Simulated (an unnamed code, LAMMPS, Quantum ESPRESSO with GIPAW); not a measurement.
# From local structure to NMR parameters in P8Al6Ca3O32

The model is an aluminophosphate glass of 49 atoms, P8Al6Ca3O32, relaxed by DFT.

```tsv
atom	surroundings	further	mean bond (Å)	bridge angle (°)
P1	Q3	next 2 Al, 1 P	1.546	134
P2	Q3	next 3 Al	1.540	135
P3	Q2	next 3 Al (an anion bridges three)	1.550	157
P4	Q4	next 4 Al	1.543	135
P5	Q3	next 3 Al	1.544	153
P6	Q4	next 4 Al	1.540	135
P7	Q3	next 3 Al	1.542	143
P8	Q4	next 3 Al, 1 P	1.544	137
Al9	Al[5]	next 5 P	1.832	139
Al10	Al[4]	next 4 P	1.758	140
Al11	Al[4]	next 4 P	1.753	136
Al12	Al[5]	next 1 Al, 4 P (an anion bridges three) (a shared edge)	1.843	133
Al13	Al[5]	next 1 Al, 4 P (an anion bridges three) (a shared edge)	1.854	127
Al14	Al[4]	next 4 P	1.758	151
```

Estimate the calculated NMR parameters of the sites listed (PBEsol; shieldings by GIPAW, field gradients by a separate PAW run).

σ_iso holds no macroscopic shape term. C_Q is for 27Al.

```tsv
atom	σ_iso (ppm)	span (ppm)	C_Q (MHz)	η_Q
P1	298.0	157.6	-	-
P2	289.0	64.7	-	-
P3	302.0	148.7	-	-
P4	289.2	42.5	-	-
P5	300.9	50.9	-	-
P6	291.1	34.6	-	-
P7	298.6	98.6	-	-
P8	303.2	122.3	-	-
Al9	531.2	47.1	3.86	0.63
Al10	511.8	53.9	7.82	0.86
Al11	498.9	13.4	2.41	0.10
Al12	521.3	61.8	-13.05	0.24
Al13	520.6	78.4	-14.92	0.33
Al14	519.7	40.2	-8.61	0.87
```

Higher coordination shields Al: the mean shift (read from the shieldings) drops by 14 ppm for each further neighbour. The mean 31P shift (read from the shieldings) doesn't fall clearly at every step from Q2 to Q4 here (+5.4 and +2.1 ppm per bridge), as the usual order would have it; the next neighbours differ from site to site, which moves the shift too. The shares of structural units belong to this one small cell, cooled at 20 K/ps, and are not those of a real glass; strain and the lack of motion tend to raise C_Q of tetrahedral and modifier sites. In tests on four oxide crystals this set-up gave field gradients 4 to 9 % above those of a second PAW code at oxygen, and 6 % below at Al in corundum. The response used a single k-point, (¼, ¼, ¼). In tests on three oxide cells of about 25 atoms that left errors of 1 to 3.5 ppm on Si and Al, under 1 ppm on B, Li and H and 5 to 12 ppm on O (r.m.s., against a shifted 2×2×2 mesh); other nuclei were not tested. Spans missed by up to 10 ppm on Si and Al and by tens of ppm on O, so none are given for anions.

Measured cost of this study's runs, whether or not they are used above (PBEsol, Ca3Al6P8O32, 49 atoms), on shared hosts:

| program | run | k-mesh | cutoff | hardware | wall time |
| --- | --- | --- | --- | --- | --- |
| unnamed code | SCF and fields at the nuclei | 2×2×2 | 420 eV | 4 threads of Arm Neoverse V1 | 44 s |

Each time is that of one step. Some steps read the files of earlier runs, which need not all be listed here.

[Logs are printed without paths, hosts, clocks, repeated set-up lines and the standing remarks that a program may print on its own settings, such as how far it seeks lower states.]

[Hosts, paths, dates, database ids (printed as entryN), source tags and the programs' standing remarks are cut or masked in the printed files.]

[Where a shifted k mesh is named, it is that of the shielding runs; field gradients and relaxations by the unnamed code can have run on the unshifted mesh.]

[This study's Quantum ESPRESSO runs used a patched development version (8.0dev).]
